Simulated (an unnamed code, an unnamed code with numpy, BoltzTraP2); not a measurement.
# KAgBr2 (invented, alpha-NaFeO2 type): electron mobility, acoustic against temperature, fitted and tested on a withheld row

System: KAgBr2 (invented, alpha-NaFeO2 type), 1 K, 1 Ag and 2 Br in the cell, space group R-3m. Cell as run: a = 7.367, b = 7.367, c = 7.367 Å, angles 34.0, 34.0, 34.0°, 4 atoms. From the study “KAgBr2 (invented, alpha-NaFeO2 type): polar coupling, polarons and model mobilities”.

Method: DFT PBEsol, scalar-relativistic, plane waves, PAW (unnamed code). Settings shared by all rows: cutoff 420 eV. The relaxation-time mobilities include in-scattering, computed again from the inputs after a first pass without it. The continuum model cannot tell whether a carrier traps itself on a few atoms, as holes do in many halides and oxides. Two models stand side by side: the polaron model dresses the carrier and counts polar modes alone, while the relaxation-time model keeps the bare mass and adds acoustic and impurity scattering, so their mobilities need not agree. Hellwarth's formula also reads low where kT is well under the phonon energy, by about 3kT/2ħω. These are closed-form models on parabolic, isotropic bands, good for trends.

Models at n = N_ionised = 1e16 cm^-3; no intervalley or optical deformation scattering.

Computed values, one withheld:

| temperature (K) | electron mobility, acoustic (cm²/Vs) |
| --- | --- |
| 100 | 24500 |
| 150 | 13400 |
| 200 | ? |
| 300 | 4730 |
| 400 | 3070 |
| 500 | 2200 |
| 700 | 1330 |

Choose a law, fit it, and give the withheld electron mobility, acoustic (temperature = 200 K).

**Law.** Phonon-limited mobilities often follow a power of the temperature over a limited range, a straight line of ln μ against ln T. Only rows from 200 K up are used. In symbols, ln μ = c0 + c1 ln T, with electron mobility, acoustic in cm²/Vs.

**Fit.** Least squares on 4 rows: the means are 6.11525 for ln T and 7.84505 for ln μ; the sums about the means are Sxx = 0.384441 and Sxy = -0.575562. So c1 = Sxy/Sxx = -1.4971 and c0 = 7.84505 − c1 × 6.11525 = 17.

| temperature (K) | ln T | ln μ | computed | fit | computed − fit |
| --- | --- | --- | --- | --- | --- |
| 300 | 5.7038 | 8.4617 | 4730 | 4726.0 | 4.0 |
| 400 | 5.9915 | 8.0294 | 3070 | 3072.1 | -2.1 |
| 500 | 6.2146 | 7.6962 | 2200 | 2199.8 | 0.2 |
| 700 | 6.5511 | 7.1929 | 1330 | 1329.2 | 0.8 |

The exponent is c1 = -1.5, so μ goes as T^-1.5 over this range. This recovers the T^(−3/2) law that the deformation-potential formula has built in.

**Prediction.** At temperature = 200 K, ln T = 5.2983, the fit gives ln μ = 9.0679, so the law predicts 8672.5 cm²/Vs. The computed value is 8680 cm²/Vs, 7.5 above the prediction (0.1 % of it). The row lies beyond the fitted rows, so this is an extrapolation.

Measured cost of this study's runs, whether or not they are used above (KAgBr2, 4 atoms), all on 2 threads of AMD EPYC 9R45 (Zen 5), shared host:

| program | run | level | k-mesh | cutoff | dense mesh | runs | wall time |
| --- | --- | --- | --- | --- | --- | --- | --- |
| unnamed code | SCF | PBEsol | 6×6×6 | 420 eV | – | 1 | 1.3 s |
| unnamed code | cell relaxation | PBEsol | 6×6×6 | 420 eV | – | 1 | 8.1 s |
| unnamed code | cell relaxation | PBEsol | 9×9×9 | 420 eV | – | 2 | 9.2 to 10 s each |
| unnamed code | SCF | PBEsol | 9×9×9 | 420 eV | – | 1 | 2.9 s |
| unnamed code | SCF, dense-mesh levels and bands, from a saved state | PBEsol | 9×9×9 | 420 eV | 18×18×18 | 1 | 16 s |
| unnamed code | SCF and states at listed k-points, from a saved state | PBEsol | 9×9×9 | 420 eV | – | 1 | 6 s |
| BoltzTraP2 | BoltzTraP2 interpolation and integration | PBEsol | – | – | 18×18×18 | 1 | 11 s |
| unnamed code | relaxation of atoms and states at listed k-points | PBEsol | 6×6×6 | 420 eV | – | 6 | 2.7 to 9.2 s each |
| unnamed code | SCF | PBEsol, spin-orbit | 6×6×6 | 420 eV | – | 1 | 12 s |
| unnamed code | DFPT phonons | PBEsol | 9×9×9 | 420 eV | – | 1 | 3.5 min |

[Hosts, paths, dates, database ids (printed as entryN), source tags and the programs' standing remarks are cut or masked in the printed files.]
